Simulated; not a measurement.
# 1T-CaI2 monolayer in a perpendicular field, part 3 of 3

What dipole does a perpendicular field induce in the 1T-CaI2 monolayer, and does the gap follow? A positive field points along +c.

Plane-wave DFT, r2SCAN-D4, built-in PAW (the session's first sound run).

So far, gap on the k-mesh (eV): step 2 (relaxation) 4.37; step 5 (band structure, smearing width 0.02585 eV, field -0.1 V/Å) 4.37; step 6 (band structure, smearing width 0.02585 eV, field 0.2 V/Å) 4.36; step 7 (band structure, smearing width 0.02585 eV, field -0.2 V/Å) 4.36; step 8 (band structure, smearing width 0.02585 eV, field 0.35 V/Å) 4.35.

**9. Response, atoms held**

This step: plane-wave DFT, r2SCAN-D4, built-in PAW; response to a field along the normal, atoms held.

The dipoles give the slope, and the difference of two potentials shows where the field is screened.

Numbers from this step:

```
equivalent conductor thickness p/(ε₀AE) : 5.008 Å
distance between the outer atoms        : 3.537 Å
```

Table of dipole of the cell by applied field:

```tsv
applied field (V/Å)	dipole of the cell (e·Å)
-0.200	-0.0968
-0.100	-0.0484
0.000	8.4e-7
0.100	0.0484
0.200	0.0968
0.350	0.169
```

Local field over the applied field, running mean. From the potentials at -0.1 and 0.1 V/Å; running mean over 2.5 Å. Local field over applied field against z:

z (Å), local field over applied field and a bar from the least value:
```
     4.04      1.000 ##############################
     4.44      0.999 ##############################
     4.71      0.998 ##############################
     5.11      0.996 ##############################
     5.52      0.989 ##############################
     5.92      0.972 #############################
     6.19      0.951 ############################
     6.60      0.893 ##########################
     7.00      0.799 ######################
     7.27      0.721 ###################
     7.67      0.590 ##############
     8.08      0.454 #########
     8.35      0.371 ######
     8.75      0.268 ##
     9.15      0.213 
     9.56      0.206 
     9.83      0.217 
    10.23      0.238 #
    10.63      0.249 ##
    10.90      0.249 ##
    11.31      0.238 #
    11.71      0.217 
    11.98      0.206 
    12.38      0.213 
    12.79      0.268 ##
    13.19      0.371 ######
    13.46      0.454 #########
    13.86      0.590 ##############
    14.27      0.721 ###################
    14.54      0.799 ######################
    14.94      0.893 ##########################
    15.34      0.951 ############################
    15.61      0.972 #############################
    16.02      0.989 ##############################
    16.42      0.996 ##############################
    16.83      0.998 ##############################
    17.09      0.999 ##############################
    17.50      1.000 ##############################
```

Electrons, planar mean, per unit field. Table of induced electron density by z:

z (Å), induced electron density (e/Å³ per V/Å) and a bar from the least value:
```
      4.5    0.00000 ###############
      5.0    0.00001 ###############
      5.5    0.00004 ###############
      6.0    0.00014 ################
      6.5    0.00046 #################
      7.0    0.00124 #####################
      7.5    0.00262 ###########################
      8.0    0.00322 ##############################
      8.5    0.00148 ######################
      9.0    0.00059 ##################
      9.5   -0.00041 #############
     10.0   -0.00158 #######
     10.5   -0.00077 ###########
     11.0    0.00066 ##################
     11.5    0.00160 ######################
     12.0    0.00044 #################
     12.5   -0.00045 #############
     13.0   -0.00144 ########
     13.5   -0.00316 
     14.0   -0.00273 ##
     14.5   -0.00133 #########
     15.0   -0.00049 #############
     15.5   -0.00016 ##############
     16.0   -0.00005 ###############
     16.5   -0.00001 ###############
     17.0    0.00000 ###############
```

The smaller of the gaps on the path and on the k-mesh, counted as 0 under 0.03 eV; in a wide-gap layer a fall can come from a state in the tilted vacuum. The gap by applied field:

```tsv
applied field (V/Å)	gap (eV)
-0.200	4.36
-0.100	4.37
0.000	4.37
0.100	4.37
0.200	4.36
0.350	4.35
```

By hand: between -0.1 and 0.1 V/Å the dipole changes by 0.09678 e·Å, a slope of 0.4839 e·Å²/V. A perfect conductor of thickness t has p = ε₀AEt, so t = 180.95 × 0.4839 / 17.486 = 5.01 Å (e/ε₀ = 180.95 V·Å, A in Å²).

The induced dipole is that of a conductor 5.01 Å thick.

**10. The same run with other settings: scf.n_extra_bands = 4 and hamiltonian.xc = "revpbe"**

This step: plane-wave DFT, r2SCAN-D4, built-in PAW, but for the change named below.

A run with a changed input: it repeats the earlier run at 0.1 V/Å with scf.n_extra_bands to 4 and hamiltonian.xc from r2scan to revpbe.

Contents of input.yaml:

```yaml
crystal:
  lattice:
    - [4.4933999012, 0.0, 0.0]
    - [-2.2466999506, 3.8913984638, 0.0]
    - [0.0, 0.0, 21.5367168381]
  atoms:
    - { symbol: I, position: [0.6666666667, 0.3333333333, 0.4178909937] }
    - { symbol: Ca, position: [0.0, 0.0, 0.5] }
    - { symbol: I, position: [0.3333333333, 0.6666666667, 0.5821090063] }
kpoints:
  mp_grid: { grid: [12, 12, 1] }
  band_path:
    path: [[0, 0, 0], [0.5, 0, 0], [0.33333333, 0.33333333, 0], [0, 0, 0]]
    npoints: 16
hamiltonian:
  xc: revpbe
  dispersion: d4
scf:
  occupations: { method: fermi_dirac, width: 0.02585 }
  convergence: { dr2_threshold: 1.0e-10 }
  n_extra_bands: 4
efield:
  axis: 3
  dipole_correction: true
  ramp_position: 0.97
  ramp_width: 0.06
  amplitude: 0.1
output:
  write_potential: true
  write_density: true
  volumetric_format: npy
```

Launch:

```
$ dft run input.yaml --threads 4 --pin off --max-ram 6144MiB --backend cpu --events-out ev --progress --plain --runs-dir out
```

Numbers of over 12 decimals in the logs are rounded to 6 here.

The log of the run:

```text
[...]
Crystal: 3 atoms, lattice volume = 376.583 Å³
Basis set: ecut = 420 eV, 7337 PW (Γ)
Bands: 26, of which v1, the nominal top of the filled ones, is band 22 counted from 1 (21 counted from 0)
Symmetry: 6 space group operations
k-points: 19 of 144 (time reversal used)
[...]
SCF iter  11: F=-16864.820658 eV  HF=-16864.820658 eV  |F-HF|=4.37e-11  |Δ(HF+E_count)|=  1.86e-10  Δρ=7.70e-8  dr2=2.39e-11  ethr=1.00e-12  p=0.049 e·Å  D=2.37e-2 V/Å  ΔV_dip=-0.51 eV  dr2_dipole=1.95e-14  V_vac-E_F(+/−)=5.34/3.89 eV  ⟨swp⟩=4.9  Hψ=1595  notcnv=0
SCF 1 converged in 11 iterations: F = -16864.820658 eV  dr2 = 2.39e-11
[...]
SCF converged after 11 iterations
Free energy (F): -16864.820658 eV
[...]
Internal energy: -16864.820658 eV  (E = F + TS)
E sigma→0 (E₀):  -16864.820658 eV
Fermi energy:    -1.236779 eV
Dipole field:    D = 0.023666 V/Å  (p = 0.049253 e·Å, saw-weighted, corrected)
Work function:   not extracted (applied field tilts the vacuum); planar V_es + V_field profile in the machine report
[...]
--- Band table (eV; the first three rows and the last of 19) ---
  k-point 0: bands = [... 18 lower, -3.8525, -3.5663, -3.2150, -3.2150, 1.4652, 1.5093, 1.5093, 1.8481]
  k-point 1: bands = [... 18 lower, -3.8597, -3.4882, -3.3857, -3.2593, 1.4271, 1.5825, 1.6329, 1.9275]
  k-point 2: bands = [... 18 lower, -3.8788, -3.7765, -3.4388, -3.3752, 1.2616, 1.7735, 1.8355, 2.1378]
  k-point 18: bands = [... 18 lower, -4.7642, -4.2435, -3.9315, -3.8797, 1.8076, 1.9772, 1.9775, 2.8196]
```

Elapsed: 7.8 s, on 4 threads of Intel Xeon Platinum 8488C (Sapphire Rapids), shared host; peak memory 0.72 GiB.

Numbers from this step:

```yaml
gap_on_the_k_mesh: 3.966 eV
dipole_along_the_normal: 0.04925 e·Å
gap_along_the_path: 3.966 eV
smallest_direct_gap_along_the_path: 4.510 eV
gap_the_smaller_of_path_and_mesh: 3.966 eV
```

The electronic bands at the labelled points (eV, zero at the Fermi level of the run, which the smearing sets inside the gap):

```tsv
point	band 19	band 20	band 21	band 22	band 23	band 24	band 25	band 26
Γ	-2.62	-2.33	-1.98	-1.98	2.70	2.75	2.75	3.08
halfway	-2.90	-2.67	-2.29	-2.25	2.31	3.23	3.25	3.52
M	-2.74	-2.67	-2.67	-2.60	1.99	3.58	3.70	4.09
halfway	-3.06	-2.81	-2.72	-2.62	2.41	3.46	3.49	3.97
K	-3.53	-3.01	-2.69	-2.64	3.04	3.21	3.21	4.06
halfway	-2.98	-2.78	-2.44	-2.28	2.64	2.77	3.56	3.62
Γ	-2.62	-2.33	-1.98	-1.98	2.70	2.75	2.75	3.08
```

```tsv
quantity	this run	earlier run	difference
dipole along the normal (e·Å)	0.04925	0.04839	8.6e-4
gap along the path (eV)	3.966	4.370	-0.40
smallest direct gap along the path (eV)	4.510	4.934	-0.42
gap on the k-mesh (eV)	3.966	4.370	-0.40
```

What moves beyond 0.01 in its unit (for the dipole 0.5 % and 5e-5 e·Å): smallest direct gap along the path (-0.424 eV), gap on the k-mesh (-0.405 eV), gap along the path (-0.405 eV) and dipole along the normal (+0.000862 e·Å).

**11. The same run with other settings**

This step: plane-wave DFT, r2SCAN-D4, built-in PAW.

Another changed input: it repeats the earlier run at 0.1 V/Å with efield.dipole_correction from true to false.

input.yaml: that of step 10 with these lines changed.

```diff
@@ -15,3 +15,3 @@
 hamiltonian:
-  xc: revpbe
+  xc: r2scan
   dispersion: d4
@@ -20,6 +20,5 @@
   convergence: { dr2_threshold: 1.0e-10 }
-  n_extra_bands: 4
 efield:
   axis: 3
-  dipole_correction: true
+  dipole_correction: false
   ramp_position: 0.97
```

The log of the run:

```text
[...]
Crystal: 3 atoms, lattice volume = 376.583 Å³
Basis set: ecut = 500 eV, 9541 PW (Γ), exchange–correlation on 144×144×640 points (64 copies of the dense FFT grid, shifted against one another)
Bands: 27, of which v1, the nominal top of the filled ones, is band 22 counted from 1 (21 counted from 0)
Symmetry: 6 space group operations
k-points: 19 of 144 (time reversal used)
[...]
SCF iter   1: F=—  HF=-16883.445377 eV  |F-HF|=—  |Δ(HF+E_count)|=         —  Δρ=2.15e-3  dr2=5.22e-2  dr2_τ=3.55e-3  ethr=1.77e-3  p=0.000 e·Å  V_vac-E_F(+/−)=5.70/3.74 eV  ⟨swp⟩=15.2  Hψ=4012  notcnv=0
[...]
SCF iter  10: F=-16883.475344 eV  HF=-16883.475344 eV  |F-HF|=5.46e-11  |Δ(HF+E_count)|=  2.33e-10  Δρ=4.24e-8  dr2=7.99e-12  dr2_τ=3.54e-13  ethr=1.00e-12  p=0.063 e·Å  V_vac-E_F(+/−)=5.77/3.87 eV  ⟨swp⟩=11.5  Hψ=1752  notcnv=0
SCF 1 converged in 10 iterations: F = -16883.475344 eV  dr2 = 7.99e-12
[...]
SCF converged after 10 iterations
Free energy (F): -16883.475344 eV
[...]
Internal energy: -16883.475344 eV  (E = F + TS)
E sigma→0 (E₀):  -16883.475344 eV
Fermi energy:    -1.432231 eV
Dipole field:    D = 0.030298 V/Å  (p = 0.063054 e·Å, saw-weighted)
Work function:   not extracted (applied field tilts the vacuum); planar V_es + V_field profile in the machine report
[...]
--- Band table (eV; the first three rows and the last of 19) ---
  k-point 0: bands = [... 18 lower, -4.2609, -3.9744, -3.6125, -3.6125, 1.5674, 1.5674, 1.5754, 2.1066, ... 1 higher]
  k-point 1: bands = [... 18 lower, -4.2693, -3.8936, -3.7842, -3.6575, 1.4845, 1.6439, 1.7131, 2.2092, ... 1 higher]
  k-point 2: bands = [... 18 lower, -4.2914, -4.1848, -3.8421, -3.7756, 1.3049, 1.8441, 1.9209, 2.3306, ... 1 higher]
  k-point 18: bands = [... 18 lower, -5.2066, -4.6771, -4.3566, -4.2846, 1.8789, 2.0551, 2.0563, 2.9782, ... 1 higher]
```

Wall time 16 s (4 threads); peak memory 1.4 GiB; 61 s of CPU time.

```tsv
quantity	this run	earlier run	difference
dipole along the normal (e·Å)	0.06305	0.04839	0.015
gap along the path (eV)	4.369	4.370	-0.0014
smallest direct gap along the path (eV)	4.933	4.934	-0.0011
gap on the k-mesh (eV)	4.369	4.370	-0.0014
```

With the dipole correction off, the periodic images add a field of their own to the typed one.

What moves beyond 0.01 in its unit (for the dipole 0.5 % and 5e-5 e·Å): dipole along the normal (+0.0147 e·Å).

These numbers are not those of the isolated slab.

**12. What came out**

```json
{
  "gap without field": "4.37 eV",
  "ionisation energy, upper face": "7.04 eV",
  "electron affinity, upper face": "2.67 eV",
  "equivalent conductor thickness, atoms held": "5.01 Å"
}
```

In words: The induced dipole equals that of a perfect conductor 5.01 Å thick, while the outer atoms lie 3.54 Å apart; an out-of-plane ε follows only once a thickness t is chosen, by 1 − 1/ε = 5.01 Å / t. The gap goes from 4.37 eV to 4.35 eV at 0.35 V/Å. Semilocal functionals give gaps that are too small, and excitons are not included. Spin-orbit coupling is left out, which matters for the bands of elements this heavy.

[Logs are printed without paths, hosts, clocks, repeated set-up lines and the standing remarks that a program may print on its own settings, such as how far it seeks lower states.]

[Hosts, paths, dates, database ids (printed as entryN), source tags and the programs' standing remarks are cut or masked in the printed files.]

[Maps of the electrostatic potential energy from the program leave out the sawtooth potential of an applied field or a dipole correction, so their vacuum need not be flat; planar profiles and work functions include it.]
